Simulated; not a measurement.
# Quasiparticle gap of MoSi2N4/MoSi2N4 (MoSi2N4 type multilayer), part 2 of 3

How far does one-shot GW move the PBEsol gap of MoSi2N4/MoSi2N4 (MoSi2N4 type multilayer)?

PBEsol, then G0W0 on it, plane waves, PAW. Known limits of the many-body steps: finite bands, screening cutoff and k mesh; no spin-orbit coupling in G0W0; screening cutoff under 40 eV in some runs.

So far. Step 2 (Relaxing the structure): The program's warnings for this run: band table not solved further; xc potential rough in thin density.

## (3) Bands along the symmetry lines

Levels along a band path and on the mesh show where this functional puts the band edges.

This step: DFT, PBEsol, plane waves, PAW; PAW set soft_1.

The cell differs from the one that the last finished run ended in (c 61.400 → 56.400 Å).

File input.yaml:

```yaml
crystal:
  lattice:
    - [2.8792076796, 0.0, 0.0]
    - [-1.4396038398, 2.4934669933, 0.0]
    - [0.0, 0.0, 56.4]
  atoms:
    - { symbol: Mo, position: [0.0, 0.0, 0.4147479576] }
    - { symbol: "N", position: [0.3333333333, 0.6666666667, 0.4366006737] }
    - { symbol: "N", position: [0.3333333333, 0.6666666667, 0.3928771717] }
    - { symbol: Si, position: [0.3333333333, 0.6666666667, 0.4673375125] }
    - { symbol: Si, position: [0.3333333333, 0.6666666667, 0.362112099] }
    - { symbol: "N", position: [0.6666666667, 0.3333333333, 0.476213252] }
    - { symbol: "N", position: [0.6666666667, 0.3333333333, 0.353048852] }
    - { symbol: Mo, position: [0.0, 0.0, 0.5852520424] }
    - { symbol: "N", position: [0.6666666667, 0.3333333333, 0.6071228283] }
    - { symbol: "N", position: [0.6666666667, 0.3333333333, 0.5633993263] }
    - { symbol: Si, position: [0.6666666667, 0.3333333333, 0.637887901] }
    - { symbol: Si, position: [0.6666666667, 0.3333333333, 0.5326624875] }
    - { symbol: "N", position: [0.3333333333, 0.6666666667, 0.646951148] }
    - { symbol: "N", position: [0.3333333333, 0.6666666667, 0.523786748] }
  periodic: [true, true, false]
kpoints:
  mp_grid: { grid: [9, 9, 1] }
  band_path:
    path:
      - [0, 0, 0]
      - [0.5, 0, 0]
      - [0.3333333333333, 0.3333333333333, 0]
      - [0, 0, 0]
    npoints: 10
hamiltonian:
  xc: pbesol
  pseudopotentials: { kind: paw, paw: { folder: soft_1 }, xc_functional: pbe }
scf:
  occupations: { method: fermi_dirac, width: 0.02 }
  n_extra_bands: 8
output:
  eigenvalues: true
  forces: true
  stress: true
  write_density: true
  write_potential: true
  elf: true
  volumetric_format: npy
```

Run with:

```
$ dft run input.yaml --threads 2 --pin off --max-ram 92160MiB --backend cuda --events-out ev --progress --plain --runs-dir out --devices 1 --max-vram 13GiB
```

Numbers of over 12 decimals in the logs are rounded to 6 here.

Log:

```text
[...]
GPUs: using 1 of 1 available (devices: 1).
[...]
GPU FFT provider: cuFFT
GPU libraries: cuBLAS 13.8.2, cuFFT 12.4.0, cuSOLVER 12.3.4
Crystal: 14 atoms, lattice volume = 404.907 Å³
Basis set: ecut = 420 eV, 7917 PW (Γ), exchange–correlation on 40×40×768 points (8 copies of the dense FFT grid, shifted against one another)
Bands: 50, of which v1, the nominal top of the filled ones, is band 42 counted from 1 (41 counted from 0)
Symmetry: 12 space group operations
[...]
k-points: 12 of 81
[...]
GPU buffer pool allocated for 153600 grid points (all kernels)
[...]
SCF iter   1: F=—  HF=-15342.235583 eV  |F-HF|=—  |Δ(HF+E_count)|=         —  Δρ=1.19e-1  dr2=6.72e1  ethr=3.10e-3  ⟨swp⟩=14.7  Hψ=4882  notcnv=0
[...]
SCF iter  13: F=-15323.845411 eV  HF=-15323.845411 eV  |F-HF|=9.31e-9  |Δ(HF+E_count)|=  2.46e-10  Δρ=1.66e-6  dr2=1.46e-8  ethr=1.19e-10  ⟨swp⟩=15.2  Hψ=7103  notcnv=0
SCF 1 converged in 13 iterations: F = -15323.845411 eV  dr2 = 1.46e-8
[...]
NSCF: frozen V_eff on 31 k-points
[...]
SCF converged after 13 iterations
Free energy (F): -15323.845411 eV
[...]
Internal energy: -15323.845411 eV  (E = F + TS)
E sigma→0 (E₀):  -15323.845411 eV
Fermi energy:    -4.495688 eV
[...]
--- Forces (eV/Å), atoms counted from 1 ---
  atom   1  Mo    -0.00000000    -0.00000000    -0.03270740
  atom   2  N     -0.00000000    -0.00000000     0.00678013
  atom   3  N      0.00000000    -0.00000000    -0.02240145
  atom   4  Si    -0.00000000    -0.00000000     0.00217252
  atom   5  Si     0.00000000    -0.00000000    -0.08977726
  atom   6  N      0.00000000     0.00000000     0.00458110
  atom   7  N      0.00000000     0.00000000    -0.03790289
  atom   8  Mo    -0.00000000     0.00000000     0.03270740
  atom   9  N      0.00000000     0.00000000     0.02240145
  atom  10  N     -0.00000000     0.00000000    -0.00678013
  atom  11  Si     0.00000000     0.00000000     0.08977726
  atom  12  Si     0.00000000     0.00000000    -0.00217252
  atom  13  N     -0.00000000    -0.00000000     0.03790289
  atom  14  N     -0.00000000    -0.00000000    -0.00458110
  max |Σ_I F_I| component: 1.85e-17 eV/Å
--- 2D stress c σ (N/m, compression-positive) ---
        7.361707       0.000000       0.000000
        0.000000       7.361707       0.000000
        0.000000       0.000000       0.000000
  P = ½ c Tr σ = 7.3617 N/m
--- Band table (eV; the first three rows and the last of 12) ---
  k-point 0: bands = [... 38 lower, -8.0099, -7.3560, -5.4429, -5.3201, -2.5563, -2.5563, -2.5551, -2.5551, ... 4 higher]
  k-point 1: bands = [... 38 lower, -7.6917, -7.3252, -5.6940, -5.6415, -2.7530, -2.6720, -2.6004, -2.6000, ... 4 higher]
  k-point 2: bands = [... 38 lower, -7.8482, -7.4478, -6.4365, -6.4153, -2.6822, -2.6594, -2.6574, -2.5769, ... 4 higher]
  k-point 11: bands = [... 38 lower, -7.7392, -7.7392, -5.7866, -5.7866, -3.6435, -3.6435, -1.2086, -1.2086, ... 4 higher]
```

Elapsed: 11 s, on 1 × NVIDIA H100 80GB HBM3 (shared by 6 runs) with 2 threads of AMD EPYC 7R13 (Zen 3), shared host; peak memory 1.1 GiB.

Reading the cycles: dr2 is the Hartree energy of the density residual (eV), the measure of convergence; HF is the Harris–Foulkes estimate of the energy, which meets the free energy F at convergence.

This step gave:

* filled bands: 42
* gap: 1.677 eV
* valence top at: Γ
* conduction bottom at: K
* least direct gap: 2.143 eV
* cell height: 56.40 Å
* thickness between outer atoms: 16.58 Å
* ionisation potential (top face): 5.320 eV
* electron affinity (top face): 3.643 eV

Over mesh and path the gap is 1.677 eV, from k = Γ to k = (0.333, 0.333, 0.000). The least direct gap found is 2.143 eV, at k = (0.333, 0.333, 0.000). The program's warnings for this run: xc potential rough in thin density.

Electronic bands along the path, in eV, zero at the top of the highest nominally filled band:

| point | band 39 | band 40 | band 41 | band 42 | band 43 | band 44 | band 45 | band 46 |
| --- | --- | --- | --- | --- | --- | --- | --- | --- |
| Γ | -2.69 | -2.04 | -0.12 | 0.00 | 2.76 | 2.76 | 2.77 | 2.77 |
| halfway | -2.55 | -2.14 | -1.27 | -1.24 | 2.67 | 2.67 | 2.67 | 2.78 |
| M | -2.12 | -2.02 | -1.18 | -1.16 | 2.24 | 2.27 | 2.74 | 2.80 |
| halfway | -2.27 | -2.21 | -0.88 | -0.87 | 2.40 | 2.40 | 3.53 | 3.54 |
| K | -2.42 | -2.42 | -0.47 | -0.47 | 1.68 | 1.68 | 4.11 | 4.11 |
| halfway | -2.49 | -2.31 | -1.46 | -1.45 | 2.66 | 2.73 | 2.92 | 2.93 |
| Γ | -2.69 | -2.04 | -0.12 | 0.00 | 2.76 | 2.76 | 2.77 | 2.77 |

Valence density in the ca plane at fractional y = 0.333, with atoms of N and Si within 0.2 Å of it. It is the smooth field of the valence electrons, not physical close to the nuclei.

Ten even steps from '0' (0.0 e/Å³) to '9' (3.5 e/Å³), each cell a mean:
```
00000134210000111011332111233110111000000000
00000268720000000024884111488420000000000000
00000289930000000126996112699621000000000000
00000258620000000013774111477310000000000000
00000123200000111001222111222100111000000000
11100011000000111000001222100000111000000000
22100000000000111000001232100000111000000000
11100011000000111000011222110000111000000000
```
Columns run along c (16.0 Å, from fractional 0.43 to 0.72 of the cell), rows up along a (2.9 Å). Atoms in or near the plane, at fractional coordinates: N at (0.48, 0.67), N at (0.61, 0.67), N at (0.56, 0.67), Si at (0.64, 0.67), Si at (0.53, 0.67).

Electrostatic potential energy in the ca plane at fractional y = 0.333, with atoms of N and Si within 0.2 Å of it. With pseudopotentials it is smooth inside the atoms' cores, unlike the true potential.

Ten even steps from '0' (-48 eV) to '9' (0 eV), each cell a mean:
```
89998865799998632478667777766874236899999999
99999720279997323154004888400551323799999999
99999700069997237243002787200342732799999999
99999731279997412155115888411552214799999999
89998766799998743578767767767875347899999999
88987667899999877889987545789988778999999999
78887556899999888899987424789998888999999999
88988667899999877889987545789988778999999999
```
Columns run along c (16.0 Å, from fractional 0.43 to 0.72 of the cell; values clipped at the 3rd and 97th percentile), rows up along a (2.9 Å). Atoms in or near the plane, at fractional coordinates: N at (0.48, 0.67), N at (0.61, 0.67), N at (0.56, 0.67), Si at (0.64, 0.67), Si at (0.53, 0.67).

## (4) G0W0 on the 9×9×1 mesh

G0W0 replaces the xc potential by a self-energy built once from the orbitals of the start. Levels are corrected in the window of bands that the input names, at points of the mesh.

This step: G0W0 on PBEsol, plane waves, PAW; PAW set soft_1.

Changes to input.yaml since step 3:

```diff
@@ -23,9 +23,2 @@
   mp_grid: { grid: [9, 9, 1] }
-  band_path:
-    path:
-      - [0, 0, 0]
-      - [0.5, 0, 0]
-      - [0.3333333333333, 0.3333333333333, 0]
-      - [0, 0, 0]
-    npoints: 10
 hamiltonian:
@@ -34,11 +27,9 @@
 scf:
-  occupations: { method: fermi_dirac, width: 0.02 }
-  n_extra_bands: 8
-output:
-  eigenvalues: true
-  forces: true
-  stress: true
-  write_density: true
-  write_potential: true
-  elf: true
-  volumetric_format: npy
+  occupations: { method: fixed }
+  convergence: { dr2_threshold: 1.0e-10 }
+gw:
+  n_empty_bands: 481
+  ecut_chi: 65.0
+  qp_bands: [v4, c4]
+  qp_kpoints: band_edges
+  screening: { model: contour_deformation }
```

Log:

```text
GPUs: using 1 of 1 available (devices: 1).
[...]
GPU FFT provider: cuFFT
GPU libraries: cuBLAS 13.8.2, cuFFT 12.4.0, cuSOLVER 12.3.4
Crystal: 14 atoms, lattice volume = 404.907 Å³
Basis set: ecut = 420 eV, 7917 PW (Γ)
Bands: 56, of which v1, the nominal top of the filled ones, is band 42 counted from 1 (41 counted from 0)
Symmetry: 12 space group operations
[...]
k-points: 12 of 81
[...]
GPU buffer pool allocated for 153600 grid points (all kernels)
[...]
SCF iter   1: F=—  HF=-15342.231841 eV  |F-HF|=—  |Δ(HF+E_count)|=         —  Δρ=1.19e-1  dr2=6.72e1  ethr=3.10e-3  ⟨swp⟩=7.8  Hψ=4066  notcnv=0  defer=137
[...]
SCF iter  16: F=-15323.845399 eV  HF=-15323.845399 eV  |F-HF|=4.11e-10  |Δ(HF+E_count)|=  3.26e-10  Δρ=7.33e-8  dr2=2.32e-11  ethr=1.00e-12  ⟨swp⟩=28.0  Hψ=5152  notcnv=0
SCF 1 converged in 16 iterations: F = -15323.845399 eV  dr2 = 2.32e-11
[...]
the band table was solved once the SCF had ended and its energy, with any forces and stress, was formed, with the checks that follow a solve (4141 applications of the Hamiltonian). They found nothing against the state; the energy, forces and stress were not computed again (output.eigenvalues in the input reference)
[...]
G₀W₀ screening: q 1/12
[... further progress lines ...]
[...]
SCF converged after 16 iterations
Free energy (F): -15323.845399 eV
[...]
Internal energy: -15323.845399 eV  (E = F + TS)
E sigma→0 (E₀):  -15323.845399 eV
Fermi energy:    -5.320020 eV
[...]
--- Band table (eV; the first three rows and the last of 12) ---
  k-point 0: bands = [... 38 lower, -8.0097, -7.3559, -5.4428, -5.3200, -2.5562, -2.5562, -2.5550, -2.5550, ... 10 higher]
  k-point 1: bands = [... 38 lower, -7.6915, -7.3251, -5.6938, -5.6414, -2.7529, -2.6719, -2.6003, -2.5999, ... 10 higher]
  k-point 2: bands = [... 38 lower, -7.8481, -7.4477, -6.4363, -6.4152, -2.6821, -2.6593, -2.6573, -2.5768, ... 10 higher]
  k-point 11: bands = [... 38 lower, -7.7390, -7.7390, -5.7864, -5.7864, -3.6434, -3.6434, -1.2085, -1.2085, ... 10 higher]
  ° read free of the cell's end (the report's vacuum.weakly_bound_levels)
--- G₀W₀: contour deformation, 6 samples at zero and on the imaginary axis and 2 off it, 81 q-points, 481 empty bands' worth ---
  eigenvalues of the whole cell's RPA ε∞ on this k-mesh (on a slab, of 1 + 4πα/V) = 1.2720, 3.7884, 3.7884; static W/v taken at q = 0 is 0.398013
  gw.qp_kpoints: band_edges: 8 of 12 stored k-points solved, in 1 pass; an edge of the gap read off the rows below is read off those points alone
    valence top: of the k-points left out ik 8 came nearest to being solved in a further pass, in band 42 (counted from 1, as in the quasiparticle table): it holds the edge there only if its correction is more favourable than any solved in that band by at least 0.942 eV; those differ by 0.234 eV
    conduction bottom: of the k-points left out ik 9 came nearest to being solved in a further pass, in band 43 (counted from 1, as in the quasiparticle table): it holds the edge there only if its correction is more favourable than any solved in that band by at least 0.844 eV; those differ by 0.184 eV
    ik  band        ε_KS         Σx   Σc(E_QP)       V_xc       Z   E_QP_lin       E_QP  E_QP is
     0    39     -8.0097   -21.2937     3.6159   -17.4069  0.7606    -8.2820    -8.2807  root
     0    40     -7.3559   -21.6279     3.5566   -17.8528  0.7662    -7.5751    -7.5744  root
     0    41     -5.4428   -20.9870     1.2484   -19.9979  0.7644    -5.1843    -5.1835  root
     0    42     -5.3200   -21.1386     1.3343   -20.0670  0.7656    -5.0581    -5.0574  root
     0    43     -2.5562   -15.1805    -3.9096   -20.2034  0.7564    -1.4166    -1.4429  root
     0    44     -2.5562   -15.1805    -3.9096   -20.2034  0.7564    -1.4166    -1.4429  root
     0    45     -2.5550   -15.1881    -3.9081   -20.2096  0.7563    -1.4153    -1.4415  root
     0    46     -2.5550   -15.1881    -3.9081   -20.2096  0.7563    -1.4153    -1.4415  root
     1    39     -7.6915   -21.7835     3.5115   -18.1620  0.7611    -7.8017    -7.8014  root
     1    40     -7.3251   -21.8009     3.5766   -18.0395  0.7659    -7.5104    -7.5099  root
     1    41     -5.6938   -21.0586     1.4525   -19.8460  0.7621    -5.4546    -5.4539  root
     1    42     -5.6414   -21.0841     1.4857   -19.8362  0.7630    -5.4043    -5.4036  root
     1    43     -2.7529   -14.5362    -3.9032   -19.5018  0.7656    -1.6688    -1.6905  root
     1    44     -2.6719   -14.7137    -3.8933   -19.6851  0.7633    -1.5705    -1.5938  root
     1    45     -2.6003   -15.2965    -3.9373   -20.3473  0.7568    -1.4608    -1.4868  root
     1    46     -2.5999   -15.3001    -3.9364   -20.3500  0.7567    -1.4604    -1.4864  root
     2    39     -7.8481   -21.4669     3.5954   -17.6674  0.7595    -8.0528    -8.0521  root
     2    40     -7.4477   -21.7054     3.5558   -17.9346  0.7645    -7.6634    -7.6627  root
     2    41     -6.4363   -20.6253     1.6501   -19.1617  0.7565    -6.2504    -6.2499  root
     2    42     -6.4152   -20.6570     1.6704   -19.1704  0.7571    -6.2318    -6.2313  root
     2    43     -2.6821   -14.6994    -3.9578   -19.7115  0.7651    -1.6055    -1.6278  root
     2    44     -2.6593   -15.6153    -4.0842   -20.8198  0.7572    -1.5128    -1.5390  root
     2    45     -2.6573   -15.6202    -4.0845   -20.8254  0.7572    -1.5102    -1.5365  root
     2    46     -2.5768   -14.9541    -3.9421   -19.9701  0.7620    -1.4785    -1.5029  root
     3    39     -7.8120   -21.2061     3.5690   -17.3295  0.7598    -8.1213    -8.1196  root
     3    40     -7.4166   -21.5156     3.5265   -17.7204  0.7641    -7.6865    -7.6853  root
     3    41     -6.7564   -20.2275     1.7448   -18.6004  0.7576    -6.6389    -6.6386  root
     3    42     -6.6708   -20.4870     1.8819   -18.7076  0.7590    -6.5685    -6.5683  root
     3    43     -2.5844   -13.3744    -4.2283   -18.6405  0.7717    -1.5249    -1.5465  root
     3    44     -2.5394   -16.2682    -4.4313   -21.8486  0.7541    -1.3606    -1.3903  root
     3    45     -2.5366   -16.2758    -4.4317   -21.8571  0.7540    -1.3572    -1.3870  root
     3    46     -2.4570   -14.1049    -4.2026   -19.3851  0.7644    -1.3536    -1.3794  root
     4    39     -7.5003   -21.8293     3.3363   -18.5556  0.7540    -7.4378    -7.4377  root
     4    40     -7.3365   -21.5182     3.6201   -17.5743  0.7650    -7.6619    -7.6603  root
     4    41     -6.5481   -20.0615     1.7017   -18.4494  0.7648    -6.4586    -6.4585  root
     4    42     -6.5139   -20.2184     1.7623   -18.5432  0.7646    -6.4268    -6.4267  root
     4    43     -3.0114    -8.8360    -4.2733   -14.0390  0.8031    -2.0686    -2.0817  root
     4    44     -2.9160    -8.8735    -4.2496   -14.0761  0.8015    -1.9487    -1.9631  root
     4    45     -2.5577   -10.2662    -4.3388   -15.6241  0.7889    -1.5193    -1.5386  root
     4    46     -2.4515   -10.1341    -4.3718   -15.5332  0.7899    -1.4045    -1.4242  root
[...]
10    43     -3.1204   -17.1660    -3.6833   -21.9377  0.7563    -2.0091    -2.0320  root
    10    44     -3.1130   -17.1993    -3.6798   -21.9694  0.7561    -1.9995    -2.0227  root
    10    45     -1.4350   -15.7562    -5.0706   -21.9471  0.7406    -0.2728    -0.3147  root
    10    46     -1.3782   -16.1403    -5.1013   -22.3739  0.7363    -0.2009    -0.2459  root
    11    39     -7.7390   -21.0209     3.3609   -17.2441  0.7620    -8.1581    -8.1550  root
    11    40     -7.7390   -21.0209     3.3609   -17.2441  0.7620    -8.1581    -8.1550  root
    11    41     -5.7864   -20.8083     1.0981   -20.0312  0.7661    -5.4665    -5.4655  root
    11    42     -5.7864   -20.8083     1.0981   -20.0312  0.7661    -5.4665    -5.4655  root
    11    43     -3.6434   -17.2534    -3.2664   -21.5714  0.7613    -2.5742    -2.5918  root
    11    44     -3.6434   -17.2534    -3.2664   -21.5714  0.7613    -2.5742    -2.5918  root
    11    45     -1.2085   -15.9968    -5.1697   -22.2772  0.7349    -0.0542    -0.0978  root
    11    46     -1.2085   -15.9968    -5.1697   -22.2772  0.7349    -0.0542    -0.0978  root
```

Elapsed: 2 min, on 1 × NVIDIA H100 80GB HBM3 (shared by 6 runs) with 2 threads; peak memory 2.6 GiB; 3.4 min of CPU time.

Numbers from this step:

```
bands summed                                    : 523
plane waves in the screening matrix             : 429
q-points in the mesh                            : 81
G0W0 gap over the corrected points              : 2.466 eV
k of the valence top                            : 0, 0, 0
k of the conduction bottom                      : 0.3333, 0.3333, 0
starting gap on the mesh                        : 1.677 eV
Z at the valence top                            : 0.7656
Z at the conduction bottom                      : 0.7613
least direct G0W0 gap over the corrected points : 2.874 eV
```

Over 8 of 12 irreducible mesh points the G0W0 gap is 2.466 eV, from k = Γ to k = (0.333, 0.333, 0.000). The PBEsol gap of this run on the mesh is 1.677 eV. The two states that bound the G0W0 gap lie that far apart at the start, so the correction of the gap is 2.466 − 1.677 = +0.789 eV.

Labels follow the order of the start: v1 is the top filled band, c1 the lowest empty one; levels that stay degenerate share a row, the window can cut a multiplet, doubted levels are not marked in this list, bands outside the window were not corrected, and the list may be a part of the corrected levels. The levels before and after the correction (eV, zero at the valence-band top of each column):

|  | conduction bottom | valence top |
| --- | --- | --- |
| Kohn-Sham | 1.68 | 0.00 |
| G0W0 | 2.47 | 0.00 |

|  | level | occupation | energy (eV) |
| --- | --- | --- | --- |
| Kohn-Sham | Γ v3 | 2 | -2.036 |
| Kohn-Sham | Γ v2 | 2 | -0.123 |
| Kohn-Sham | Γ v1 | 2 | 0.000 |
| Kohn-Sham | Γ c1-c3 | 0 | 2.764 |
| Kohn-Sham | (0.333 0.333 0) v3 | 2 | -2.419 |
| Kohn-Sham | (0.333 0.333 0) v2-v1 | 2 | -0.466 |
| Kohn-Sham | (0.333 0.333 0) c1-c2 | 0 | 1.677 |
| Kohn-Sham | (0.333 0.333 0) c3 | 0 | 4.112 |
| G0W0 | Γ v3 | 2 | -2.517 |
| G0W0 | Γ v2 | 2 | -0.126 |
| G0W0 | Γ v1 | 2 | 0.000 |
| G0W0 | Γ c1-c3 | 0 | 3.614 |
| G0W0 | (0.333 0.333 0) v3 | 2 | -3.098 |
| G0W0 | (0.333 0.333 0) v2-v1 | 2 | -0.408 |
| G0W0 | (0.333 0.333 0) c1-c2 | 0 | 2.466 |
| G0W0 | (0.333 0.333 0) c3 | 0 | 4.960 |

The parts of the quasiparticle energy for the two states that bound the G0W0 gap, in eV on the run's own scale (QP = start + Σx + Σc − Vxc, with Σc at the quasiparticle energy):

| edge | k | band | start | Σx | Σc | Vxc | Z | QP |
| --- | --- | --- | --- | --- | --- | --- | --- | --- |
| valence top | Γ | 42 | −5.320 | −21.139 | 1.334 | −20.067 | 0.766 | −5.057 |
| conduction bottom | (0.333, 0.333, 0.000) | 43 | −3.643 | −17.253 | −3.266 | −21.571 | 0.761 | −2.592 |

(Part 2 of 3 ends here.)

[Paths, hosts, dates, memory and timing lines, banners, echoed tables and standing remarks are left out of the program output.]

[Logs are printed without paths, hosts, clocks, repeated set-up lines and the standing remarks that a program may print on its own settings, such as how far it seeks lower states.]

[Runs of the session that timed out or met a known fault of the program may be left out.]

[Cells called generated may have been cut or substituted from an entry of the Crystallography Open Database or the Materials Project.]

[Hosts, paths, dates, database ids (printed as entryN), source tags and the programs' standing remarks are cut or masked in the printed files.]
